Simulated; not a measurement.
# From PBEsol to G0W0: PtSSe/PtSSe (1T bilayer)

How far does one-shot GW move the PBEsol gap of PtSSe/PtSSe (1T bilayer)?

Method: PBEsol, then G0W0 on it, plane waves, PAW.

Most raw output is cut from this account.

### Step 1. The structure

The cell holds 6 atoms: 2 Pt, 2 S and 2 Se. Cell: a = 3.660 Å, b = 3.660 Å, c = 43.500 Å, α = 90.0°, β = 90.0°, γ = 120.0°. Regions: layer 1 (PtSSe), 3 atoms (1 Pt, 1 S and 1 Se); layer 2 (PtSSe), 3 atoms (1 Pt, 1 S and 1 Se). Vacuum lies along c.

The start is a generated structure, not a measured one. At the settings of the band run the largest force is still 0.08 eV/Å. Spin-orbit coupling is left out unless a step names it. The Coulomb interaction is cut off across the vacuum.

The logs state that the PAW files were generated under PBE.

### Step 2. Relaxation

The structure is relaxed first.

This step: DFT, PBEsol-D3(BJ), plane waves, PAW; PAW set soft_1.

input.yaml

```yaml
crystal:
  lattice:
    - [3.66, 0.0, 0.0]
    - [-1.83, 3.1696529779, 0.0]
    - [0.0, 0.0, 43.5]
  atoms:
    - { symbol: Pt, position: [0.0, 0.0, 0.4355172414] }
    - { symbol: S, position: [0.3333333333, 0.6666666667, 0.4649425288] }
    - { symbol: Se, position: [0.6666666667, 0.3333333333, 0.406091954] }
    - { symbol: Pt, position: [0.6666666667, 0.3333333333, 0.5644827586] }
    - { symbol: S, position: [0.0, 0.0, 0.593908046] }
    - { symbol: Se, position: [0.3333333333, 0.6666666667, 0.5350574712] }
  periodic: [true, true, false]
kpoints:
  mp_grid: { grid: [6, 6, 1] }
hamiltonian:
  xc: pbesol
  dispersion: d3bj
  pseudopotentials: { kind: paw, paw: { folder: soft_1 }, xc_functional: pbe }
scf:
  occupations: { method: fermi_dirac, width: 0.02 }
relax:
  f_tol: 0.01
  max_steps: 100
  cell: {}
```

Run with:

```
$ dft run input.yaml --threads 8 --pin off --max-ram 17510MiB --backend cpu --events-out ev --progress --plain --runs-dir out
```

Run time: 20 s. Hardware: 8 threads of Arm Neoverse V1, shared host; peak memory 1.1 GiB; 2.4 min of CPU time.

The steps of the relaxation:

| step | energy less that of the first step (eV) | largest force component (eV/Å) | volume (Å³) |
| --- | --- | --- | --- |
| 1 | 0.0000 | 1.2877 | 504.64 |
| 2 | -0.1858 | 0.4396 | 493.10 |
| 3 | -0.2125 | 0.0987 | 490.29 |
| 4 | -0.2128 | 0.1173 | 483.52 |
| 5 | -0.2184 | 0.0156 | 485.20 |
| 6 | -0.2184 | 0.0183 | 484.77 |
| 7 | -0.2184 | 0.0001 | 484.90 |
| 8* | -0.2172 | 0.0004 | 484.90 |

Relaxation steps marked * repeat the geometry before them on a plane-wave basis chosen anew for their cell, so energy and pressure can jump there. Relaxation step 4 was tried and not accepted.

Forces are held to the 6 operations that the run works with; a distortion that breaks them can't arise in this run.

| cell as run | before | after | change |
| --- | --- | --- | --- |
| a (Å) | 3.660 | 3.588 | -2.0 % |
| b (Å) | 3.660 | 3.588 | -2.0 % |

The atoms that moved most (Å, along periodic axes as changes of fractional coordinates times the final cell, across vacuum about the mean position):

| atom | dx | dy | dz | length |
| --- | --- | --- | --- | --- |
| Pt4 | 0.000 | 0.000 | 0.189 | 0.189 |
| S2 | 0.000 | 0.000 | -0.178 | 0.178 |
| Se3 | 0.000 | 0.000 | -0.157 | 0.157 |
| Se6 | 0.000 | 0.000 | 0.131 | 0.131 |
| S5 | 0.000 | 0.000 | 0.112 | 0.112 |
| Pt1 | 0.000 | 0.000 | -0.097 | 0.097 |

The relaxed structure:

```xyz
6
Lattice="3.5877 0.0000 0.0000 -1.7938 3.1070 0.0000 0.0000 0.0000 43.5000" Properties=species:S:1:pos:R:3
Pt    0.0000    0.0000   18.8483
S     0.0000    2.0714   20.0466
Se    1.7938    1.0357   17.5080
Pt    1.7938    1.0357   24.7439
S     0.0000    0.0000   25.9468
Se    0.0000    2.0714   23.4063
```

### Step 3. Bands along the symmetry lines

Levels along a band path and on the mesh show where this functional puts the band edges.

This step: DFT, PBEsol, plane waves, PAW; PAW set soft_1.

The cell differs from the one that the last finished run ended in (c 43.500 → 40.100 Å).

input.yaml

```yaml
crystal:
  lattice:
    - [3.5876961505, 0.0, 0.0]
    - [-1.7938480753, 3.1070360074, 0.0]
    - [0.0, 0.0, 40.1]
  atoms:
    - { symbol: Pt, position: [0.0, 0.0, 0.4282011685] }
    - { symbol: S, position: [0.3333333333, 0.6666666667, 0.4580853978] }
    - { symbol: Se, position: [0.6666666667, 0.3333333333, 0.3947773364] }
    - { symbol: Pt, position: [0.6666666667, 0.3333333333, 0.5752254939] }
    - { symbol: S, position: [0.0, 0.0, 0.6052226636] }
    - { symbol: Se, position: [0.3333333333, 0.6666666667, 0.5418687614] }
  periodic: [true, true, false]
kpoints:
  mp_grid: { grid: [6, 6, 1] }
  band_path:
    path:
      - [0, 0, 0]
      - [0.5, 0, 0]
      - [0.3333333333333, 0.3333333333333, 0]
      - [0, 0, 0]
    npoints: 10
hamiltonian:
  xc: pbesol
  pseudopotentials: { kind: paw, paw: { folder: soft_1 }, xc_functional: pbe }
scf:
  occupations: { method: fermi_dirac, width: 0.02 }
  n_extra_bands: 6
output:
  eigenvalues: true
  forces: true
  stress: true
  write_density: true
  write_potential: true
  elf: true
  volumetric_format: npy
```

The job ended after 8 s (8 threads; peak memory 1.4 GiB; 61 s of CPU time).

This step gave:

```
filled bands                    : 40
gap                             : 0.8285 eV
valence top at                  : k = (0.100, 0.100, 0.000)
conduction bottom at            : k = (0.250, 0.000, 0.000)
least direct gap                : 0.9606 eV
cell height                     : 40.1 Å
thickness between outer atoms   : 8.439 Å
ionisation potential (top face) : 6.197 eV
electron affinity (top face)    : 5.369 eV
```

Over mesh and path the gap is 0.829 eV, from k = (0.100, 0.100, 0.000) to k = (0.250, 0.000, 0.000). The least direct gap found is 0.961 eV, at k = (0.200, 0.000, 0.000). On the 6×6×1 mesh alone the same run gives 0.992 eV, so that mesh misses an edge of PBEsol: 0.992 − 0.829 = +0.163 eV. The program's warnings for this run: xc potential rough in thin density.

The electronic bands at the labelled points (eV, zero at the top of the highest nominally filled band):

| point | band 37 | band 38 | band 39 | band 40 | band 41 | band 42 | band 43 | band 44 |
| --- | --- | --- | --- | --- | --- | --- | --- | --- |
| Γ | -0.84 | -0.47 | -0.27 | -0.27 | 2.48 | 2.48 | 3.06 | 3.06 |
| halfway | -1.10 | -0.54 | -0.53 | -0.24 | 0.83 | 1.56 | 2.00 | 2.59 |
| M | -2.27 | -2.11 | -1.95 | -1.54 | 1.95 | 2.19 | 2.60 | 2.78 |
| halfway | -2.08 | -1.73 | -1.26 | -0.99 | 1.30 | 1.80 | 1.89 | 2.45 |
| K | -1.76 | -1.63 | -1.02 | -0.91 | 0.96 | 1.47 | 1.52 | 2.13 |
| halfway | -1.15 | -0.94 | -0.51 | -0.07 | 1.12 | 1.29 | 1.79 | 2.00 |
| Γ | -0.84 | -0.47 | -0.27 | -0.27 | 2.48 | 2.48 | 3.06 | 3.06 |

Valence density in the ca plane at fractional y = 0.000, with atoms of Pt and S within 0.2 Å of it. It is the smooth field of the valence electrons, not physical close to the nuclei.

Values in units of 1e0 e/Å³, 5 rows by 16 columns, each cell a mean:
```
0.0 0.0 0.0 0.0 0.0 0.0 0.0 0.3 4.5 3.3 0.1 0.0 0.0 0.1 0.2 0.8
0.0 0.0 0.0 0.0 0.0 0.0 0.1 0.3 0.5 0.5 0.2 0.0 0.1 0.3 0.4 0.4
0.0 0.0 0.0 0.0 0.0 0.0 0.1 0.4 0.3 0.3 0.3 0.1 0.1 0.5 0.6 0.4
0.0 0.0 0.0 0.0 0.0 0.0 0.1 0.3 1.0 0.8 0.2 0.0 0.1 0.2 0.3 0.5
0.0 0.0 0.0 0.0 0.0 0.0 0.0 0.3 6.1 4.5 0.1 0.0 0.0 0.1 0.2 0.8
```
Columns run along c (16.0 Å, from fractional 0.21 to 0.61 of the cell), rows up along a (3.6 Å). Atoms in or near the plane, at fractional coordinates: Pt at (0.43, 0.00), S at (0.61, 0.00).

ELF in the ca plane at fractional y = 0.000, with atoms of Pt and S within 0.2 Å of it. It is the smooth field of the valence electrons, not physical close to the nuclei.

Ten even steps from '0' (0.00) to '9' (0.79), each cell a mean:
```
00000000000000000001246777642100000000013783
00000000000000000012333565333100001222212699
00000000000000002356664333456530014666533357
00000000000000024688875323678751037888743333
00000000000000025788875323688862037899743432
00000000000000013577775323577641026777643345
00000000000000001234543454344310012344322489
00000000000000000001235676532100000011113797
00000000000000000001247777742100000000003760
```
Columns run along c (16.0 Å, from fractional 0.21 to 0.61 of the cell), rows up along a (3.6 Å). Atoms in or near the plane, at fractional coordinates: Pt at (0.43, 0.00), S at (0.61, 0.00).

### Step 4. The quasiparticle correction

G0W0 replaces the xc potential by a self-energy built once from the orbitals of the start. Levels are corrected in the window of bands that the input names, at points of the mesh.

This step: G0W0 on PBEsol, plane waves, PAW; PAW set soft_1.

input.yaml, the sections that differ from step 3:

```yaml
kpoints:
  mp_grid: { grid: [6, 6, 1] }
scf:
  occupations: { method: fixed }
  convergence: { dr2_threshold: 1.0e-10 }
gw:
  n_empty_bands: 659
  ecut_chi: 75.0
  qp_bands: [v2, c2]
  qp_kpoints: band_edges
  screening: { model: contour_deformation }
# crystal, hamiltonian: as in step 3
# output: removed
```

Elapsed: 12 min, on 8 threads; peak memory 16 GiB.

This step gave:

| Quantity | Value |
| --- | --- |
| bands summed | 699 |
| plane waves in the screening matrix | 711 |
| q-points in the mesh | 36 |
| G0W0 gap over the corrected points | 1.708 eV |
| k of the valence top | 0, 0.1667, 0 |
| k of the conduction bottom | 0.3333, 0.3333, 0 |
| starting gap on the mesh | 0.9920 eV |
| Z at the valence top | 0.7127 |
| Z at the conduction bottom | 0.7162 |
| least direct G0W0 gap over the corrected points | 1.839 eV |

Over 6 of 7 irreducible mesh points the G0W0 gap is 1.708 eV, from k = (0.000, 0.167, 0.000) to k = (0.333, 0.333, 0.000). The PBEsol gap of this run on the mesh is 0.992 eV. The two states that bound the G0W0 gap lie that far apart at the start, so the correction of the gap is 1.708 − 0.992 = +0.716 eV.

Labels follow the order of the start: v1 is the top filled band, c1 the lowest empty one; levels that stay degenerate share a row, the window can cut a multiplet, doubted levels are not marked in this list, bands outside the window were not corrected, and the list may be a part of the corrected levels. Levels before and after the correction, in eV, zero at the valence-band top of each column:

|  | conduction bottom | valence top |
| --- | --- | --- |
| Kohn-Sham | 0.99 | 0.00 |
| G0W0 | 1.71 | 0.00 |

|  | level | occupation | energy (eV) |
| --- | --- | --- | --- |
| Kohn-Sham | (0 0.167 0) v2 | 2 | -0.131 |
| Kohn-Sham | (0 0.167 0) v1 | 2 | 0.000 |
| Kohn-Sham | (0 0.167 0) c1 | 0 | 1.144 |
| Kohn-Sham | (0 0.167 0) c2 | 0 | 1.759 |
| Kohn-Sham | (0.333 0.333 0) v2 | 2 | -0.993 |
| Kohn-Sham | (0.333 0.333 0) v1 | 2 | -0.879 |
| Kohn-Sham | (0.333 0.333 0) c1 | 0 | 0.992 |
| Kohn-Sham | (0.333 0.333 0) c2 | 0 | 1.504 |
| G0W0 | (0 0.167 0) v2 | 2 | -0.174 |
| G0W0 | (0 0.167 0) v1 | 2 | 0.000 |
| G0W0 | (0 0.167 0) c1 | 0 | 1.839 |
| G0W0 | (0 0.167 0) c2 | 0 | 2.474 |
| G0W0 | (0.333 0.333 0) v2 | 2 | -0.990 |
| G0W0 | (0.333 0.333 0) v1 | 2 | -0.914 |
| G0W0 | (0.333 0.333 0) c1 | 0 | 1.708 |
| G0W0 | (0.333 0.333 0) c2 | 0 | 2.239 |

The parts of the quasiparticle energy for the two states that bound the G0W0 gap, in eV on the run's own scale (QP = start + Σx + Σc − Vxc, with Σc at the quasiparticle energy):

| edge | k | band | start | Σx | Σc | Vxc | Z | QP |
| --- | --- | --- | --- | --- | --- | --- | --- | --- |
| valence top | (0.000, 0.167, 0.000) | 40 | −5.591 | −19.085 | 1.615 | −17.293 | 0.713 | −5.769 |
| conduction bottom | (0.333, 0.333, 0.000) | 41 | −4.599 | −16.130 | −3.012 | −19.680 | 0.716 | −4.061 |

### Step 5. Spin-orbit coupling in PBEsol

This run has two-component orbitals with spin-orbit coupling.

This step: DFT, PBEsol with spin-orbit coupling, plane waves, PAW; PAW set soft_1.

input.yaml: that of step 4 with these lines changed.

```diff
@@ -15,13 +15,23 @@
   mp_grid: { grid: [6, 6, 1] }
+  band_path:
+    path:
+      - [0.0, 0.0, 0.0]
+      - [0.5, 0.0, 0.0]
+      - [0.3333333333, 0.3333333333, 0.0]
+      - [0.1, 0.1, 0.0]
+      - [0.25, 0.0, 0.0]
+      - [0.2, 0.0, 0.0]
+    npoints: 1
 hamiltonian:
   xc: pbesol
-  pseudopotentials: { kind: paw, paw: { folder: soft_1 }, xc_functional: pbe }
+  pseudopotentials: { kind: paw_fr, paw: { folder: soft_1 }, xc_functional: pbe }
 scf:
-  occupations: { method: fixed }
-  convergence: { dr2_threshold: 1.0e-10 }
-gw:
-  n_empty_bands: 659
-  ecut_chi: 75.0
-  qp_bands: [v2, c2]
-  qp_kpoints: band_edges
-  screening: { model: contour_deformation }
+  occupations: { method: fermi_dirac, width: 0.02 }
+  n_extra_bands: 12
+magnetization:
+  noncollinear: true
+  spin_orbit: true
+output:
+  eigenvalues: true
+  forces: true
+  stress: true
```

Wall time 34 s (8 threads); peak memory 4 GiB.

Numbers from this step:

```
gap                             : 0.7501 eV
valence top at                  : k = (0.100, 0.100, 0.000)
conduction bottom at            : k = (0.250, 0.000, 0.000)
least direct gap                : 0.8470 eV
cell height                     : 40.1 Å
thickness between outer atoms   : 8.439 Å
ionisation potential (top face) : 6.132 eV
electron affinity (top face)    : 5.382 eV
```

Over mesh and listed points the gap is 0.750 eV, from k = (0.100, 0.100, 0.000) to k = (0.250, 0.000, 0.000). The least direct gap found is 0.847 eV, at k = (0.200, 0.000, 0.000). On the 6×6×1 mesh alone the same run gives 0.936 eV, so that mesh misses an edge of PBEsol+SOC: 0.936 − 0.750 = +0.186 eV. PBEsol+SOC against PBEsol: 0.750 − 0.829 = −0.079 eV, with the same mesh, set of files (read in its fully relativistic form for the spin-orbit run) and cutoff, and both edges at the same k points. The spin-orbit run sees mesh and listed points alone, so its gap is an upper bound: the coupling can move an edge off these points, the more so as this crystal has no centre of inversion, and the change over the zone, its sign included where it is small, is not known.

### Step 6. Side by side

Each gap is the least one over the points named; times are wall times on shared hosts, not benchmarks. A G0W0 time includes the run's own self-consistent start. Runs with listed points see these and the mesh alone, so an edge that moves elsewhere is missed. Rows marked * are further runs, not shown as steps, whose inputs differ from the G0W0 step on the same start in the columns given; solver thresholds can differ too.

| level | mesh | files, cutoff | bands summed, screening | points | gap (eV) | valence top | conduction bottom | least direct gap (eV) | time |
| --- | --- | --- | --- | --- | --- | --- | --- | --- | --- |
| PBEsol | 6×6×1 | soft_1 PAW, 420 eV | - | mesh and path | 0.829 | (0.100, 0.100, 0.000) | (0.250, 0.000, 0.000) | 0.961 | 8 s |
| PBEsol+SOC | 6×6×1 | soft_1 PAW, 420 eV | - | mesh and listed points | 0.750 | (0.100, 0.100, 0.000) | (0.250, 0.000, 0.000) | 0.847 | 34 s |
| G0W0@PBEsol* | 6×6×1 | soft_1 PAW, 420 eV | 306, 41 eV | 6 of 7 irreducible mesh points | 1.638 | (0.000, 0.167, 0.000) | (0.333, 0.333, 0.000) | 1.769 | 1.7 min |
| G0W0@PBEsol | 6×6×1 | soft_1 PAW, 420 eV | 699, 75 eV | 6 of 7 irreducible mesh points | 1.708 | (0.000, 0.167, 0.000) | (0.333, 0.333, 0.000) | 1.839 | 12 min |

### Step 7. Outcome

```
PBEsol gap over mesh and path                       : 0.829 eV, from k = (0.100, 0.100, 0.000) to k = (0.250, 0.000, 0.000)
G0W0@PBEsol gap over 6 of 7 irreducible mesh points : 1.708 eV, from k = (0.000, 0.167, 0.000) to k = (0.333, 0.333, 0.000)
PBEsol+SOC gap over mesh and listed points          : 0.750 eV
GW settings                                         : 6×6×1 mesh, 659 empty bands, screening to 75 eV, PAW set soft_1 files
known limits                                        : finite bands, screening cutoff and k mesh; no spin-orbit coupling in G0W0; no spin polarisation
```

**Reading.** Over 6 of 7 irreducible mesh points the G0W0 gap is 1.708 eV, from k = (0.000, 0.167, 0.000) to k = (0.333, 0.333, 0.000). The PBEsol gap of this run on the mesh is 0.992 eV. The two states that bound the G0W0 gap lie that far apart at the start, so the correction of the gap is 1.708 − 0.992 = +0.716 eV. The valence state moves by −5.769 − (−5.591) = −0.178 eV and the conduction state by −4.061 − (−4.599) = +0.538 eV, on the run's own scale; with 306 bands the edge states move by +0.130 and +0.776 eV, so the split between the edges depends on the bands and cutoff. Over mesh and path, PBEsol puts the valence top at k = (0.100, 0.100, 0.000) and conduction bottom at k = (0.250, 0.000, 0.000), where no G0W0 correction was computed. The G0W0 gap over the whole zone is therefore not known from this run; at its settings it can only be equal to or under the 1.708 eV found, and no correction is carried over from another point. For the start itself the gap is 0.829 eV over mesh and path and 0.992 eV on the mesh of the G0W0 run. From 306 bands and 41 eV to 699 bands and 75 eV the gap moves by 1.708 − 1.638 = +0.070 eV; bands and screening cutoff rise together, so their parts are not told apart. Two runs can't test a law of convergence, so the limit is not known. PBEsol+SOC against PBEsol: 0.750 − 0.829 = −0.079 eV, with the same mesh, set of files (read in its fully relativistic form for the spin-orbit run) and cutoff, and both edges at the same k points. The spin-orbit run sees mesh and listed points alone, so its gap is an upper bound: the coupling can move an edge off these points, the more so as this crystal has no centre of inversion, and the change over the zone, its sign included where it is small, is not known. What spin-orbit coupling does to the G0W0 levels was not computed, so no sum with the G0W0 gap is formed. The G0W0 runs are scalar-relativistic. The runs have no spin polarisation, and the cell holds Pt; whether a magnetic state lies lower is not shown here. Where d states form a band edge, one-shot GW is known to depend on its start; the orbital character of the edges was not analysed here. No pair of G0W0 runs that differ in the mesh alone is shown (6×6×1 is a supercell whose nearest images lie 22 Å apart), so the error from the mesh is not known here. G0W0 is shown with one set of atomic data (soft_1 PAW), so the error from the files is not known here.

[Paths, hosts, dates, memory and timing lines, banners, echoed tables and standing remarks are left out of the program output.]

[Logs are printed without paths, hosts, clocks, repeated set-up lines and the standing remarks that a program may print on its own settings, such as how far it seeks lower states.]

[Runs of the session that timed out or met a known fault of the program may be left out.]

[Cells called generated may have been cut or substituted from an entry of the Crystallography Open Database or the Materials Project.]

[Hosts, paths, dates, database ids (printed as entryN), source tags and the programs' standing remarks are cut or masked in the printed files.]
